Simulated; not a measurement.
**Screened interactions in OsF3 (honeycomb trihalide sheet)**

Aim: U, U′ and J for the Os t2g shell of OsF3 (honeycomb trihalide sheet).

Program: an electronic-structure code. Level of theory: non-magnetic LDA, then constrained RPA, plane waves, PAW. Results are calculated unless marked as measured.

**1. The structure**

The cell holds 8 atoms: 2 Os and 6 F. Cell: a = 4.600 Å, b = 4.600 Å, c = 28.448 Å, α = 90.0°, β = 90.0°, γ = 120.0°. Vacuum lies along c.

The structure was relaxed with LDA. The structure was generated from a model, not taken from a measurement. The runs that relaxed it are not among those shown. The program's search for lower electronic states was switched off, so nothing shows that the state found is the lowest. Spin-orbit coupling is left out unless a step names it. The default PAW set here is soft_2. Its files were made with PBE. The Coulomb interaction is cut off across the vacuum.

**2. LDA bands and orbital weights**

This step: DFT, LDA, plane waves, PAW.

Contents of input.yaml:

```yaml
crystal:
  lattice:
    - [3.75557312, -1.87778656, 1.87778656]
    - [-1.87778656, -1.87778656, -3.75557312]
    - [16.42446046, 16.42446046, -16.42446046]
  atoms:
    - { symbol: Os, position: [0.3333333333, 0.6666666667, 0.3220613049] }
    - { symbol: Os, position: [0.6666666667, 0.3333333333, 0.3220613049] }
    - { symbol: F, position: [0.3504238074, 0.0, 0.3695532007] }
    - { symbol: F, position: [0.0, 0.3504238074, 0.3695532007] }
    - { symbol: F, position: [0.6495761926, 0.6495761926, 0.3695532007] }
    - { symbol: F, position: [0.6495761926, 0.0, 0.274569409] }
    - { symbol: F, position: [0.0, 0.6495761926, 0.274569409] }
    - { symbol: F, position: [0.3504238074, 0.3504238074, 0.274569409] }
  periodic: [true, true, false]
kpoints:
  mp_grid: { grid: [6, 6, 1] }
  band_path:
    path:
      - [0.0, 0.0, 0.0]
      - [0.5, 0.0, 0.0]
      - [0.33333333, 0.33333333, 0.0]
      - [0.0, 0.0, 0.0]
    npoints: 10
hamiltonian:
  xc: lda
scf:
  occupations: { method: gaussian, width: 0.08 }
  n_extra_bands: 24
  max_iter: 150
  lower_state_search: "off"
output:
  eigenvalues: true
  forces: true
  stress: true
  fatbands: true
  write_density: true
  write_potential: true
  elf: true
  volumetric_format: npy
```

On the command line:

```sh
$ dft run input.yaml --threads 8 --pin off --max-ram 14745MiB --backend cpu --events-out ev --progress --plain --runs-dir out
```

Numbers of over 12 decimals in the logs are rounded to 6 here.

Log:

```text
scf.n_extra_bands = 24 over 37 filled bands (N_el = 74.0): the run solves 61 bands
Engine: dft, aarch64-unknown-linux-gnu
Pseudopotentials: kind: paw
Pseudopotential: Os, paw, valence charge 16, recommended cutoff 420 eV (normal), Os.paw
Pseudopotential: F, paw, valence charge 7, recommended cutoff 420 eV (normal), F.paw
Functional definition: SPW92
  exchange = slater_x
  correlation = pw_c
Crystal: 8 atoms, lattice volume = 521.226 Å³
Basis set: ecut = 420 eV, 10229 PW (Γ)
Bands: 61, of which v1, the nominal top of the filled ones, is band 37 counted from 1 (36 counted from 0)
Symmetry: 12 space group operations
Space group: P-31m (ITA 162), of the structure as read, at distance tolerance 8.0e-5 Å
k-points: 7 of 36
Non-local potential: Os, projectors of the file, l = 0: 3, l = 1: 2, l = 2: 2, l = 3: 1
Non-local potential: F, projectors of the file, l = 0: 2, l = 1: 2, l = 2: 1
PAW form: soft (Blöchl's): semilocal exchange-correlation on the pseudo side does not see the compensation charge
PAW frozen core: Os, regenerated for the run's functional, and the local potential with it (the file was generated under x = pbe(κ = 0.804, μ = 0.219515), c = pbe(β = 0.066725))
PAW frozen core: F, regenerated for the run's functional, and the local potential with it (the file was generated under x = pbe(κ = 0.804, μ = 0.219515), c = pbe(β = 0.066725))
PAW one-centre angular grid: Os, 590 points (default); XC on 64 Gauss nodes
PAW one-centre angular grid: F, 110 points (default); XC on 64 Gauss nodes
Initial density: superposition of atomic densities (neutral atoms: chi_scale 0, normalization atom), corrected by the library's trained network
Initial wavefunctions: pseudopotential atomic-orbital guess
Functional: x = slater, c = lda
SCF iter   1: F=—  HF=-26991.841691 eV  |F-HF|=—  |Δ(HF+E_count)|=         —  Δρ=9.22e-3  dr2=3.64e-1  ethr=1.77e-3  ⟨swp⟩=12.9  Hψ=3267  notcnv=0  defer=42
preconditioner: auto → Resta (q_TF=auto, 1.971 Å⁻¹)  ε∞=1.5  [insulator: Δε(μ)=0.402 eV  Ē_g=17.327 eV  σ=0.080 eV  W_gap=1.00  n_scr=82 (ndim 8)  ℏωp=12.4 eV  f_vac=0.805  D(μ)=0.00/eV (n_scr^D=0)  ε∞_Penn≈1.5  vacuum switching on, ρ_ref=2.2e-2 e/Å³]
SCF iter   2: F=—  HF=-26991.807586 eV  |F-HF|=—  |Δ(HF+E_count)|=   3.41e-2  Δρ=7.04e-3  dr2=2.18e-1  ethr=4.93e-4  ⟨swp⟩=3.0  Hψ=820  notcnv=0  defer=129
SCF iter   3: F=—  HF=-26991.759626 eV  |F-HF|=—  |Δ(HF+E_count)|=   4.80e-2  Δρ=1.36e-3  dr2=5.88e-3  ethr=2.94e-4  ⟨swp⟩=2.7  Hψ=613  notcnv=0  defer=129
SCF iter   4: F=—  HF=-26991.760052 eV  |F-HF|=—  |Δ(HF+E_count)|=   4.26e-4  Δρ=3.59e-4  dr2=2.64e-4  ethr=7.94e-6  ⟨swp⟩=3.7  Hψ=989  notcnv=0  defer=129
SCF iter   5: F=—  HF=-26991.760252 eV  |F-HF|=—  |Δ(HF+E_count)|=   1.99e-4  Δρ=1.43e-4  dr2=4.99e-5  ethr=3.57e-7  ⟨swp⟩=3.9  Hψ=822  notcnv=0  defer=129
SCF iter   6: F=—  HF=-26991.760647 eV  |F-HF|=—  |Δ(HF+E_count)|=   3.96e-4  Δρ=2.06e-5  dr2=8.22e-7  ethr=6.75e-8  ⟨swp⟩=2.7  Hψ=611  notcnv=0  defer=129
SCF iter   7: F=-26991.760647 eV  HF=-26991.760647 eV  |F-HF|=5.00e-9  |Δ(HF+E_count)|=   1.21e-7  Δρ=4.22e-6  dr2=5.41e-8  ethr=1.35e-10  ⟨swp⟩=43.0  Hψ=6366  notcnv=0
SCF 1 converged in 7 iterations: F = -26991.760647 eV  dr2 = 5.41e-8
  greatest PAW one-centre occupation: 1.000 electrons in one spin orbital (limit 2), on the Os atom at site 1 (counted from 0), in its partial waves of l = 0
NSCF: frozen V_eff on 31 k-points
WARN: The output density's exchange-correlation potential varies sharply where the density is thin. Do not read a vacuum level from v_tot or v_xc, or from such a field of the output density. On a cell that repeats whose density bears no net charge and no dipole along the vacuum's axis use v_es (v_loc + v_h of the components); under efield.dipole_correction with no amplitude use v_es + v_field, which holds any externa [...]
SCF converged after 7 iterations
Free energy (F): -26991.760647 eV
Harris-Foulkes:  -26991.760647 eV  (|F-HF|=5.00e-9)
Internal energy: -26991.760634 eV  (E = F + TS)
E sigma→0 (E₀):  -26991.760641 eV
Entropy (-TS):   -0.000013 eV (-0.002 meV/atom)
Fermi energy:    -5.814189 eV
--- Per-component energies (eV) ---
  E_band       = -1939.983184
  E_kinetic    = 2357.288999
  E_local      = -164139.396109  (includes V_loc(G=0)·N_el)
  E_nonlocal   = 464.017078
  E_hartree    = 80687.041632
  E_xc         = -991.348887
  E_vxc        = -1164.686551  (∫ρ·V_xc dr)
  E_paw        = -18618.699936  (= ΣΔE_a)
  E_vpaw       = -831.298084  (= ΣTr[D̂ρ^β])
  E_aug_tail   = 0.012148  (compensation charges beyond the density's cutoff)
  E_ewald      = 73247.919462
  E_core_change = 1.404978  (= ΣΔE_core)
  E_smearing   = -0.000013  (= −TS)
  E_closure    = 0.000000  (closes the sum)
  Σ components = -26991.760647   (vs F -26991.760647, Δ=0.00e0)
--- Forces (eV/Å), atoms counted from 1 ---
  atom   1  Os     0.00000000     0.00000000     0.00000000
  atom   2  Os    -0.00000000    -0.00000000    -0.00000000
  atom   3  F     -0.00011432    -0.00025512     0.00025512
  atom   4  F     -0.00025512    -0.00025512     0.00011432
  atom   5  F     -0.00025512    -0.00011432     0.00025512
  atom   6  F      0.00011432     0.00025512    -0.00025512
  atom   7  F      0.00025512     0.00025512    -0.00011432
  atom   8  F      0.00025512     0.00011432    -0.00025512
  max |Σ_I F_I| component: 8.02e-18 eV/Å
--- 2D stress c σ (N/m, compression-positive) ---
       -0.003884       0.001942      -0.001942
        0.001942      -0.003884      -0.001942
       -0.001942      -0.001942      -0.003884
  P = ½ c Tr σ = -0.0058 N/m
--- Band table (eV; the first three rows and the last of 7) ---
  k-point 0: bands = [... 33 lower, -7.6662, -7.6662, -7.2326, -7.2326, -5.6231, -4.5807, -4.5807, -3.9207, ... 20 higher]
  k-point 1: bands = [... 33 lower, -8.0063, -7.9252, -6.9190, -6.8550, -5.5871, -4.6288, -4.5568, -3.9894, ... 20 higher]
  k-point 2: bands = [... 33 lower, -8.5042, -8.1923, -6.5451, -6.3715, -5.4919, -4.6148, -4.5123, -4.1417, ... 20 higher]
  k-point 6: bands = [... 33 lower, -8.9665, -8.6307, -6.0200, -6.0200, -5.5438, -4.4533, -4.4441, -4.4441, ... 20 higher]
  ° read free of the cell's end (the report's vacuum.weakly_bound_levels)
  °? not known for the slab's own: over its row's bound_up_to_ev there, or no deeper under its free states than its continued_xc_part_ev in size
```

It took 11 s on 8 threads of Arm Neoverse V2, shared host; peak memory 1.5 GiB.

The column dr2 measures how far the density is from self-consistency, as an energy; F and HF (Harris–Foulkes) agree once it is small.

This step gave:

```yaml
filled_bands: 37
gap: 0.3969 eV
valence_top_at: K
conduction_bottom_at: Γ
least_direct_gap: 0.4762 eV
```

The gap is indirect, with the least direct gap 0.08 eV higher.

Electronic bands along the path, in eV, zero at the Fermi level:

| point | band 34 | band 35 | band 36 | band 37 | band 38 | band 39 | band 40 | band 41 |
| --- | --- | --- | --- | --- | --- | --- | --- | --- |
| Γ | -1.85 | -1.85 | -1.42 | -1.42 | 0.19 | 1.23 | 1.23 | 1.89 |
| halfway | -2.45 | -2.26 | -0.90 | -0.78 | 0.27 | 1.17 | 1.28 | 1.75 |
| M | -2.93 | -2.48 | -0.58 | -0.38 | 0.41 | 1.27 | 1.35 | 1.56 |
| halfway | -3.05 | -2.63 | -0.40 | -0.30 | 0.35 | 1.29 | 1.34 | 1.51 |
| K | -3.15 | -2.82 | -0.21 | -0.21 | 0.27 | 1.36 | 1.37 | 1.37 |
| halfway | -2.58 | -2.36 | -0.78 | -0.66 | 0.28 | 1.15 | 1.33 | 1.70 |
| Γ | -1.85 | -1.85 | -1.42 | -1.42 | 0.19 | 1.23 | 1.23 | 1.89 |

Of the projections kept (Os 5d, F 2p), the largest for each band there; the rest of the weight can lie on other orbitals:

| point | band 34 | band 35 | band 36 | band 37 | band 38 | band 39 | band 40 | band 41 |
| --- | --- | --- | --- | --- | --- | --- | --- | --- |
| Γ | Os 5d 0.79 | Os 5d 0.79 | Os 5d 0.74 | Os 5d 0.74 | Os 5d 0.84 | Os 5d 0.69 | Os 5d 0.69 | Os 5d 0.66 |
| M | Os 5d 0.74 | Os 5d 0.63 | Os 5d 0.90 | Os 5d 0.77 | Os 5d 0.87 | Os 5d 0.66 | Os 5d 0.72 | Os 5d 0.64 |
| K | Os 5d 0.73 | Os 5d 0.60 | Os 5d 0.79 | Os 5d 0.79 | Os 5d 0.95 | Os 5d 0.64 | Os 5d 0.68 | Os 5d 0.68 |
| Γ | Os 5d 0.79 | Os 5d 0.79 | Os 5d 0.74 | Os 5d 0.74 | Os 5d 0.84 | Os 5d 0.69 | Os 5d 0.69 | Os 5d 0.66 |

Electrostatic potential energy in the ca plane at fractional y = 0.333, with atoms of Os and F within 0.2 Å of it. With pseudopotentials it is smooth inside the atoms' cores, unlike the true potential.

Values in eV, 7 rows by 16 columns, each cell a mean:
```
  0   0   0   0   0   0   0  -3 -13 -21 -31  -1   0   0   0   0
  0   0   0   0   0   0  -1  -7 -42 -37  -5   0   0   0   0   0
  0   0   0   0   0   0  -1  -8 -46 -40  -5   0   0   0   0   0
  0   0   0   0   0   0  -1 -22 -27 -20  -3   0   0   0   0   0
  0   0   0   0   0   0  -4 -46 -13  -5  -2   0   0   0   0   0
  0   0   0   0   0   0  -1 -16  -7  -6  -5   0   0   0   0   0
  0   0   0   0   0   0   0  -2  -5 -17 -36  -1   0   0   0   0
```
Columns run along c (16.0 Å, from fractional 0.02 to 0.58 of the cell; values clipped at the 3rd and 97th percentile), rows up along a (4.6 Å). Atoms in or near the plane, at fractional coordinates: Os at (0.32, 0.67), F at (0.37, 0.00), F at (0.27, 0.35).

ELF in the ca plane at fractional y = 0.333, with atoms of Os and F within 0.2 Å of it. It is the smooth field of the valence electrons, not physical close to the nuclei.

Values, 7 rows by 16 columns, each cell a mean:
```
0.00 0.00 0.00 0.00 0.00 0.00 0.01 0.04 0.33 0.42 0.74 0.30 0.01 0.00 0.00 0.00
0.00 0.00 0.00 0.00 0.00 0.00 0.01 0.09 0.59 0.41 0.25 0.05 0.00 0.00 0.00 0.00
0.00 0.00 0.00 0.00 0.00 0.00 0.02 0.15 0.55 0.57 0.07 0.00 0.00 0.00 0.00 0.00
0.00 0.00 0.00 0.00 0.00 0.01 0.31 0.65 0.34 0.37 0.04 0.01 0.00 0.00 0.00 0.00
0.00 0.00 0.00 0.00 0.00 0.02 0.50 0.70 0.39 0.18 0.02 0.00 0.00 0.00 0.00 0.00
0.00 0.00 0.00 0.00 0.00 0.01 0.26 0.64 0.25 0.22 0.39 0.08 0.00 0.00 0.00 0.00
0.00 0.00 0.00 0.00 0.00 0.00 0.01 0.06 0.18 0.46 0.74 0.33 0.01 0.00 0.00 0.00
```
Columns run along c (16.0 Å, from fractional 0.02 to 0.58 of the cell), rows up along a (4.6 Å). Atoms in or near the plane, at fractional coordinates: Os at (0.32, 0.67), F at (0.37, 0.00), F at (0.27, 0.35).

**3. Constrained RPA: Os t2g, bands v5 to c1, 6×6×1 mesh, medium accuracy**

Constrained RPA screens the interaction with every transition except those inside the target bands, which a later many-body model would treat itself.

This step: constrained RPA on LDA, plane waves, PAW.

input.yaml, the sections that differ from step 2:

```yaml
kpoints:
  mp_grid: { grid: [6, 6, 1] }
output:
  crpa:
    kmesh: [6, 6, 1]
    target_bands: [v5, c1]
    projections: [{ species: Os, l: d, shell: 5, orbitals: [dxz, dyz, dxy] }]
  local_orbitals:
    kmesh: [12, 12, 1]
    orbitals: [{ species: Os, l: d, shell: 5, orbitals: [dxz, dyz, dxy] }]
    window: { bands: [v5, c1] }
    seedname: lo
# crystal, hamiltonian, scf: as in step 2
```

Log:

```text
[...]
Crystal: 8 atoms, lattice volume = 521.226 Å³
Basis set: ecut = 420 eV, 10229 PW (Γ)
Bands: 61, of which v1, the nominal top of the filled ones, is band 37 counted from 1 (36 counted from 0)
Symmetry: 12 space group operations
[...]
k-points: 7 of 36
[...]
SCF iter   1: F=—  HF=-26991.842115 eV  |F-HF|=—  |Δ(HF+E_count)|=         —  Δρ=9.22e-3  dr2=3.64e-1  ethr=1.77e-3  ⟨swp⟩=12.9  Hψ=3267  notcnv=0  defer=42
[...]
SCF iter   7: F=-26991.760647 eV  HF=-26991.760647 eV  |F-HF|=6.58e-10  |Δ(HF+E_count)|=   1.20e-7  Δρ=4.50e-6  dr2=5.77e-8  ethr=1.35e-10  ⟨swp⟩=32.0  Hψ=4047  notcnv=0
SCF 1 converged in 7 iterations: F = -26991.760647 eV  dr2 = 5.77e-8
[...]
NSCF: frozen V_eff on 22 k-points
[...]
cRPA screening: q 1/36
cRPA screening: q 2/36
cRPA screening: q 6/36 (q-point 3)
cRPA screening: q 10/36 (q-point 4)
cRPA screening: q 12/36 (q-point 8)
cRPA screening: q 14/36 (q-point 9)
cRPA screening: q 18/36 (q-point 10)
cRPA screening: q 22/36 (q-point 11)
cRPA screening: q 26/36 (q-point 12)
cRPA screening: q 28/36 (q-point 15)
cRPA screening: q 30/36 (q-point 16)
cRPA screening: q 34/36 (q-point 17)
cRPA screening: q 36/36 (q-point 22)
SCF converged after 7 iterations
Free energy (F): -26991.760647 eV
[...]
Internal energy: -26991.760634 eV  (E = F + TS)
E sigma→0 (E₀):  -26991.760641 eV
Entropy (-TS):   -0.000013 eV (-0.002 meV/atom)
Fermi energy:    -5.814170 eV
[...]
--- Band table (eV; the first three rows and the last of 7) ---
  k-point 0: bands = [... 33 lower, -7.6662, -7.6662, -7.2326, -7.2326, -5.6231, -4.5807, -4.5807, -3.9207, ... 20 higher]
  k-point 1: bands = [... 33 lower, -8.0062, -7.9252, -6.9190, -6.8550, -5.5871, -4.6288, -4.5568, -3.9894, ... 20 higher]
  k-point 2: bands = [... 33 lower, -8.5042, -8.1923, -6.5450, -6.3715, -5.4919, -4.6148, -4.5122, -4.1417, ... 20 higher]
  k-point 6: bands = [... 33 lower, -8.9665, -8.6307, -6.0200, -6.0200, -5.5438, -4.4533, -4.4440, -4.4440, ... 20 higher]
  the weakly bound empty levels are not read free of the cell's end (no_gap_told)
--- cRPA (band scheme, projected local orbitals): target bands 33..38 (1-based), 6 Wannier function(s), 6×6×1 mesh, 76 bands' worth read of 81 solved, ecut_chi 136.0 eV, v(q+G=0) probe_charge, pair densities all_electron ---
  χ-basis size per q: N_G = 1848..1933
  window electrons = 10.0000, filled by tetrahedron_uncorrected; constrained ε̄⁻¹(q = 0, 0) head = 0.803534; min gauge Gram eig = 0.5879
  Kanamori averages over each shell's own Wannier functions (sites counted from 0, functions from 1):
  Each shell's averages of U are screened by what lies outside the whole window alone: parameters of one model of all the shells.
    Site 0, 5D, 3 of 5 d orbitals (Wannier functions 1, 2, 3; wannier90's mr 2, 3, 5):
      screened: U = 5.2445 eV, U' = 4.5100 eV, J = 0.3064 eV
      screened, to within: U = 1.1e-2 eV, U' = 1.1e-2 eV, J = 4.2e-4 eV
      bare: V = 12.2919 eV, V' = 11.2212 eV, J = 0.4371 eV
    Site 1, 5D, 3 of 5 d orbitals (Wannier functions 4, 5, 6; wannier90's mr 2, 3, 5):
      screened: U = 5.2445 eV, U' = 4.5100 eV, J = 0.3064 eV
      screened, to within: U = 1.1e-2 eV, U' = 1.1e-2 eV, J = 4.2e-4 eV
      bare: V = 12.2919 eV, V' = 11.2212 eV, J = 0.4371 eV
  Hermiticity witness max|P − P†| over intra, direct and exchange elements: 5.33e-15 eV (screened), 1.78e-15 eV (bare)
  Reality witness max|Im| over intra, direct and exchange elements: 2.41e-16 eV (screened), 4.07e-16 eV (bare)
```

Wall time 9.8 min (8 threads); peak memory 4.9 GiB.

This step gave:

- U: 5.245 eV
- U prime (inter-orbital): 4.510 eV
- J: 0.3064 eV
- bare V: 12.29 eV
- bare J: 0.4371 eV
- stated bound on U: 0.01088 eV
- U over bare V: 0.4267
- electrons in the window: 10
- head of the constrained inverse dielectric matrix: 0.8035
- least eigenvalue of the projection's overlap: 0.5879
- target functions: 6
- bands in the sums: 76
- r.m.s. miss of the model bands: 1.06e-5 eV
- width of the target bands: 3.695 eV
- weight of the projected orbitals in the window: 0.7570

On the Os t2g shell, screening brings the on-site interaction from 12.3 eV down to U = 5.24 eV.

Kanamori averages over each shell's functions. Crpa shells, by row:

| site | element | shell | orbitals | U (eV) | U' (eV) | J (eV) | bare V (eV) | bare V' (eV) | bare J (eV) | bound on U (eV) |
| --- | --- | --- | --- | --- | --- | --- | --- | --- | --- | --- |
| 1 | Os | 5D | 3 | 5.245 | 4.51 | 0.3064 | 12.29 | 11.22 | 0.4371 | 0.01088 |
| 2 | Os | 5D | 3 | 5.245 | 4.51 | 0.3064 | 12.29 | 11.22 | 0.4371 | 0.01088 |

Density-density elements U_iijj, eV. U matrix, by row:

| orbital | Os1 dxz | Os1 dyz | Os1 dxy | Os2 dxz | Os2 dyz | Os2 dxy |
| --- | --- | --- | --- | --- | --- | --- |
| Os1 dxz | 5.245 | 4.51 | 4.51 | 2.985 | 2.795 | 2.795 |
| Os1 dyz | 4.51 | 5.245 | 4.51 | 2.795 | 2.644 | 2.713 |
| Os1 dxy | 4.51 | 4.51 | 5.245 | 2.795 | 2.713 | 2.644 |
| Os2 dxz | 2.985 | 2.795 | 2.795 | 5.245 | 4.51 | 4.51 |
| Os2 dyz | 2.795 | 2.644 | 2.713 | 4.51 | 5.245 | 4.51 |
| Os2 dxy | 2.795 | 2.713 | 2.644 | 4.51 | 4.51 | 5.245 |

Exchange elements U_ijji, eV. J matrix, by row:

| orbital | Os1 dxz | Os1 dyz | Os1 dxy | Os2 dxz | Os2 dyz | Os2 dxy |
| --- | --- | --- | --- | --- | --- | --- |
| Os1 dxz | - | 0.306 | 0.306 | 0.052 | 0.011 | 0.011 |
| Os1 dyz | 0.306 | - | 0.306 | 0.011 | 0.005 | 0.037 |
| Os1 dxy | 0.306 | 0.306 | - | 0.011 | 0.037 | 0.005 |
| Os2 dxz | 0.052 | 0.011 | 0.011 | - | 0.306 | 0.306 |
| Os2 dyz | 0.011 | 0.005 | 0.037 | 0.306 | - | 0.306 |
| Os2 dxy | 0.011 | 0.037 | 0.005 | 0.306 | 0.306 | - |

Projected local orbitals of the target window. The electronic bands at the labelled points (eV, zero at the Fermi level; v1 is the highest filled band, c1 the lowest empty one):

| point | v4 | v3 | v2 | v1 | c1 |
| --- | --- | --- | --- | --- | --- |
| Γ | -1.85 | -1.85 | -1.42 | -1.42 | 0.19 |
| halfway | -2.45 | -2.26 | -0.90 | -0.78 | 0.27 |
| M | -2.93 | -2.48 | -0.58 | -0.38 | 0.41 |
| halfway | -3.05 | -2.63 | -0.40 | -0.30 | 0.35 |
| K | -3.15 | -2.82 | -0.21 | -0.21 | 0.27 |
| halfway | -2.58 | -2.36 | -0.78 | -0.66 | 0.28 |
| Γ | -1.85 | -1.85 | -1.42 | -1.42 | 0.19 |

The same for Kohn-Sham, solved directly:

| point | v4 | v3 | v2 | v1 | c1 |
| --- | --- | --- | --- | --- | --- |
| Γ | -1.85 | -1.85 | -1.42 | -1.42 | 0.19 |
| M | -2.93 | -2.48 | -0.58 | -0.38 | 0.41 |
| K | -3.15 | -2.82 | -0.21 | -0.21 | 0.27 |
| Γ | -1.85 | -1.85 | -1.42 | -1.42 | 0.19 |

The first set of electronic bands as a text plot (rows in eV):

```
    0.3 |         ++++++++++++++++++++++++++++++++++++
    0.2 |+++++++++                                    +++++++++++
    0.0 |
   -0.1 |                                **
   -0.3 |                      **********  ****
   -0.4 |               ******* ****           *****
   -0.6 |           ************                  ****
   -0.7 |         ******                            **
   -0.9 |       ****                                  ***
   -1.1 |     ****                                       **
   -1.2 |   ****                                           **
   -1.4 |***                                                 ****
   -1.5 |
   -1.7 |
   -1.8 |***                                                    *
   -2.0 |   **                                             *****
   -2.1 |     ****                                       **
   -2.3 |       ******                              *******
   -2.4 |         **  **********                  **  ***
   -2.6 |           **          ****           ***  **
   -2.7 |*****        **            ***********   **         ****
   -2.9 |     ****      ********               ***       ****
   -3.1 |         ****          ******     ****   *******
   -3.2 |             ****************************
         Γ                   M           K                      Γ
```

Onsite levels, by row:

| orbital | level less Fermi level (eV) |
| --- | --- |
| Os1 dxz | -1.531 |
| Os1 dyz | -1.531 |
| Os1 dxy | -1.531 |
| Os2 dxz | -1.531 |
| Os2 dyz | -1.531 |
| Os2 dxy | -1.531 |

Largest distinct elements between sites. Hoppings, by row:

| from | to | cell | distance (Å) | t (eV) |
| --- | --- | --- | --- | --- |
| Os2 dxy | Os1 dxy | 1 0 0 | 2.656 | -1.169 |
| Os2 dxz | Os1 dxz | 0 -1 0 | 2.656 | 0.2877 |
| Os2 dyz | Os1 dxy | 0 -1 0 | 2.656 | 0.1422 |
| Os2 dxy | Os1 dyz | 0 0 0 | 2.656 | 0.1313 |
| Os2 dxy | Os2 dxz | 0 -1 0 | 4.6 | -0.0555 |
| Os2 dxz | Os1 dxz | 1 -1 0 | 5.311 | -0.0383 |
| Os1 dxz | Os1 dxz | -1 -1 0 | 4.6 | 0.029 |
| Os2 dxy | Os2 dyz | 1 1 0 | 4.6 | -0.0284 |
| Os1 dyz | Os2 dxz | 1 1 0 | 5.311 | -0.0209 |
| Os2 dxz | Os2 dyz | 0 -1 0 | 4.6 | 0.0189 |
| Os1 dyz | Os2 dyz | 1 1 0 | 5.311 | -0.012 |
| Os2 dyz | Os2 dxy | 1 0 0 | 4.6 | 0.0103 |

[end of part 1 of 2]

[Paths, hosts, dates, memory and timing lines, banners, echoed tables and standing remarks are left out of the program output.]

[Logs are printed without paths, hosts, clocks, repeated set-up lines and the standing remarks that a program may print on its own settings, such as how far it seeks lower states.]

[Runs of the session that timed out or met a known fault of the program may be left out.]

[Hosts, paths, dates, database ids (printed as entryN), source tags and the programs' standing remarks are cut or masked in the printed files.]
